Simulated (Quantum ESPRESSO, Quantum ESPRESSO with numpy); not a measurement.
# Carriers in NaMgBr3 (invented, perovskite type), part 6 of 6

How do electrons and holes move in NaMgBr3 (invented, perovskite type)? Find the band edges, their curvature and the transport coefficients against doping.

Quantum ESPRESSO 7.5; DFT PBE, scalar-relativistic, plane waves, GBRV ultrasoft pseudopotentials.

So far. Step 6 (Bands along a path): The path shows an indirect gap of 2.74 eV (valence top at R, conduction bottom at Γ). The least direct gap is 3.27 eV. Step 7 (Curvature at the band edges): The refined gap is 2.744 eV, within a few meV of the value on the ground-state mesh. The valence top is threefold here, which spin–orbit coupling would split.

**8. Transport from the interpolated bands (continued)**

Rigid bands, constant relaxation time; rows that the mesh does not resolve are left out; x, y and z agree. Transport, by row, the first 40 of 48 rows:

```csv
T (K),"doping (cm^-3, + holes)",mu - E_VBM (eV),S x (uV/K),sigma/tau x (1/(Ω m s)),kappa_e/tau x (W/(m K s)),S² sigma/tau x (W/(m K² s)),"R_H, B along z (cm³/C)",Lorenz number (1e-8 V²/K²),conductivity mass (m_e),minority/majority carriers,mean S with tau ~ 1/DOS (uV/K)
300,-1.00e21,3.551,-18.6,6.12e19,4.46e14,2.11e10,-0.00623,2.43,0.461,9.00e-61,-6.9
300,-3.00e20,3.24,-27.9,2.22e19,1.66e14,1.73e10,-0.0208,2.5,0.381,5.00e-55,12.2
300,-1.00e20,3.012,-39.2,8.68e18,6.18e13,1.33e10,-0.0625,2.37,0.325,1.00e-50,-16.9
300,-3.00e19,2.868,-81.1,2.88e18,1.91e13,1.89e10,-0.208,2.21,0.294,9.20e-48,-54.3
300,-1.00e19,2.797,-143.9,1.00e18,6.10e12,2.08e10,-0.624,2.02,0.281,4.30e-46,-103.9
300,-3.00e18,2.749,-232.8,3.06e17,1.77e12,1.66e10,-2.09,1.92,0.276,9.10e-45,-187
300,-1.00e18,2.715,-322.4,1.03e17,5.80e11,1.07e10,-6.26,1.88,0.274,1.00e-43,-275.3
300,-1.00e17,2.653,-518.5,1.03e16,5.76e10,2.77e9,-62.6,1.86,0.273,1.10e-41,-470.7
300,1.00e17,0.215,902.9,1.90e15,8.41e9,1.55e9,51.3,1.47,1.48,1.10e-41,888.3
300,1.00e18,0.1555,704.5,1.90e16,8.41e10,9.45e9,5.13,1.47,1.48,1.10e-43,689.9
300,3.00e18,0.127,609.8,5.71e16,2.52e11,2.12e10,1.71,1.47,1.48,1.20e-44,595.3
300,1.00e19,0.0957,506.1,1.90e17,8.42e11,4.87e10,0.513,1.48,1.48,1.10e-45,491.6
300,3.00e19,0.0668,411.5,5.70e17,2.54e12,9.66e10,0.171,1.48,1.48,1.20e-46,397.3
300,1.00e20,0.0338,308.1,1.89e18,8.57e12,1.80e11,0.0512,1.51,1.49,1.00e-47,294.7
300,3.00e20,1.00e-4,214.7,5.62e18,2.66e13,2.59e11,0.0171,1.58,1.5,9.00e-49,203.1
300,1.00e21,-0.051,117.8,1.80e19,9.75e13,2.49e11,0.00513,1.81,1.57,3.80e-50,109.9
600,-1.00e21,3.546,-36.4,6.09e19,8.74e14,8.05e10,-0.00624,2.39,0.463,1.60e-30,-13.9
600,-3.00e20,3.226,-54.9,2.20e19,3.32e14,6.63e10,-0.0209,2.52,0.384,2.50e-27,3.2
600,-1.00e20,3.002,-78.9,8.52e18,1.17e14,5.31e10,-0.0627,2.29,0.331,5.90e-25,-37.7
600,-3.00e19,2.848,-144,2.78e18,3.41e13,5.78e10,-0.209,2.04,0.304,3.80e-23,-101.1
600,-1.00e19,2.76,-223.8,9.58e17,1.11e13,4.80e10,-0.627,1.92,0.294,6.20e-22,-176
600,-3.00e18,2.687,-321.7,2.91e17,3.27e12,3.01e10,-2.09,1.87,0.29,8.60e-21,-271.3
600,-1.00e18,2.626,-414.6,9.74e16,1.08e12,1.67e10,-6.27,1.86,0.289,8.30e-20,-363.4
600,-1.00e17,2.506,-612.2,9.75e15,1.08e11,3.66e9,-62.7,1.85,0.289,8.60e-18,-560.7
600,1.00e17,0.4738,967.2,1.76e15,1.52e10,1.65e9,50.4,1.44,1.6,8.60e-18,954.3
600,1.00e18,0.3547,768.7,1.76e16,1.52e11,1.04e10,5.04,1.44,1.6,8.60e-20,755.8
600,3.00e18,0.2978,674.1,5.28e16,4.56e11,2.40e10,1.68,1.44,1.6,9.50e-21,661.2
600,1.00e19,0.2354,570.3,1.76e17,1.52e12,5.72e10,0.504,1.44,1.6,8.50e-22,557.5
600,3.00e19,0.1782,475.7,5.27e17,4.57e12,1.19e11,0.168,1.45,1.6,9.40e-23,462.9
600,1.00e20,0.1143,372.1,1.75e18,1.53e13,2.43e11,0.0504,1.46,1.61,8.20e-24,359.4
600,3.00e20,0.0527,278,5.22e18,4.67e13,4.03e11,0.0167,1.49,1.62,8.30e-25,265.5
600,1.00e21,-0.0268,176.7,1.70e19,1.64e14,5.30e11,0.00496,1.61,1.66,5.40e-26,164.4
900,-1.00e21,3.538,-53.8,6.04e19,1.28e15,1.75e11,-0.00626,2.35,0.467,2.40e-20,-18.2
900,-3.00e20,3.206,-81.9,2.17e19,4.86e14,1.45e11,-0.021,2.49,0.39,5.70e-18,-10.1
900,-1.00e20,2.981,-118,8.28e18,1.71e14,1.15e11,-0.063,2.3,0.34,3.10e-16,-58.8
900,-3.00e19,2.815,-193.1,2.67e18,4.97e13,9.96e10,-0.21,2.07,0.317,9.00e-15,-137.4
900,-1.00e19,2.705,-278.3,9.13e17,1.62e13,7.07e10,-0.63,1.98,0.309,1.10e-13,-221.6
900,-3.00e18,2.603,-378.5,2.76e17,4.83e12,3.96e10,-2.1,1.94,0.306,1.40e-12,-321
900,-1.00e18,2.515,-472.1,9.24e16,1.61e12,2.06e10,-6.3,1.93,0.305,1.30e-11,-414.4
900,-1.00e17,2.335,-670.1,9.25e15,1.60e11,4.15e9,-63,1.93,0.305,1.30e-9,-612.3
```

Mean of the diagonal. Table of Seebeck coefficient by p-type doping:

```
p-type doping (cm^-3)  300 K (μV/K)  600 K (μV/K)  900 K (μV/K)
               1.0e17           903           967          1005
               1.0e18           704           769           807
               3.0e18           610           674           712
               1.0e19           506           570           608
               3.0e19           412           476           514
               1.0e20           308           372           410
               3.0e20           215           278           316
               1.0e21           118           177           214
```

The density of states has structure finer than the step of the table below, so its rows give means over 0.1 eV, whole bins alone (the curve runs from -1.5 to 4.24 eV). Peaks (eV: height): -1.22: 11.8, -0.54: 12.7.

The density of states by energy, zero at the valence-band maximum; means over each step:

```csv
energy (eV),density of states (states/eV/cell)
-1.4,4.85
-1.3,6.04
-1.2,9.07
-1.1,5.80
-1.0,5.31
-0.9,5.55
-0.8,7.81
-0.7,8.80
-0.6,10.1
-0.5,9.29
-0.4,5.43
-0.3,4.28
-0.2,3.68
-0.1,3.34
0.0,1.29
0.1,0
0.2,0
0.3,0
0.4,0
0.5,0
0.6,0
0.7,0
0.8,0
0.9,0
1.0,0
1.1,0
1.2,0
1.3,0
1.4,0
1.5,0
1.6,0
1.7,0
1.8,0
1.9,0
2.0,0
2.1,0
2.2,0
2.3,0
2.4,0
2.5,0
2.6,0
2.7,0.00140
2.8,0.0328
2.9,0.0618
3.0,0.0880
3.1,0.115
3.2,0.160
3.3,0.271
3.4,0.344
3.5,0.414
3.6,0.475
3.7,0.548
3.8,0.613
3.9,0.744
4.0,0.944
4.1,1.11
```

Settings: bands on 10×10×10 points, 416 star functions (5 a point), sums on 70×70×70; no shift of the gap.

The thermal density-of-states mass of electrons, 0.26 mₑ, agrees with 0.26 mₑ from the curvature and the valley count.

**9. Results**

```json
{
 "gap": "2.744 eV, indirect",
 "valence-band maximum": "R",
 "conduction-band minimum": "Γ",
 "electron masses (mₑ)": "0.264, 0.264, 0.264",
 "hole masses along [100], from the top branch down (mₑ)": "45.3, 0.723, 0.723",
 "hole masses along [111], from the top branch down (mₑ)": "1.74, 0.903, 0.903",
 "Seebeck coefficient at 300 K, n-type 1e19 cm⁻³ (x, y, z)": "-144, -144, -144 µV/K",
 "Seebeck coefficient at 300 K, p-type 1e19 cm⁻³ (x, y, z)": "506, 506, 506 µV/K"
}
```

NaMgBr3 (invented, perovskite type) has an indirect gap of 2.74 eV at this level, from R to Γ, with conductivity masses of 0.26 mₑ (from the curvature) for electrons and 1.5 mₑ (thermal average) for holes. The conduction valley is nearly isotropic. The valence top is 3-fold degenerate, so holes have several branches whose masses depend on direction. Spin–orbit coupling, left out here, would split a branch off, which lowers the hole density of states and the p-type Seebeck coefficient. At 1e20 cm⁻³ and 300 K the power factor over τ is larger for holes, by a factor of 14; equal relaxation times are assumed, which favours heavy bands. Between 1e17 and 1e18 cm⁻³ the Seebeck coefficient of holes falls by 198 µV/K, the (k/e) ln 10 = 198 µV/K a decade of a non-degenerate gas. At 300 K and 1e18 cm⁻³ the holes give a Lorenz number of 1.47e-8 V²/K², against 1.86e-8 for one parabolic band: bands that are flat along one direction or narrow against kT pull it down (1.49e-8 in two dimensions). Semilocal functionals usually give gaps that are too small, and light masses that are too light along with them. Spin–orbit coupling is left out, which can shift and split bands of the heavier elements. The structure was built on a prototype and is not known to exist; its stability against other structures was not tested. A zone-centre mode is imaginary: this structure is unstable and would distort.

Wall times in the study that this comes from, which may hold more runs than are used here (Quantum ESPRESSO's pw.x, PBE, NaMgBr3, 5 atoms, cutoff 45 Ry), all on 4 MPI ranks of Intel Xeon Platinum 8488C (Sapphire Rapids), shared host:

| run | k-mesh | dense mesh | runs | wall time |
| --- | --- | --- | --- | --- |
| SCF | 4×4×4 | – | 2 | 10 to 12 s each |
| cell relaxation | 4×4×4 | – | 1 | 59 s |
| states at fixed density | 10×10×10 | 10×10×10 | 1 | 20 s |
| bands at fixed density | – | – | 2 | 18 to 68 s each |

Each time is that of one step. Some steps read the files of earlier runs, which need not all be listed here.

[Launcher and loader lines and one remark on files are left out of these logs.]

[Logs are printed without paths, hosts, clocks, repeated set-up lines and the standing remarks that a program may print on its own settings, such as how far it seeks lower states.]

[Hosts, paths, dates, database ids (printed as entryN), source tags and the programs' standing remarks are cut or masked in the printed files.]
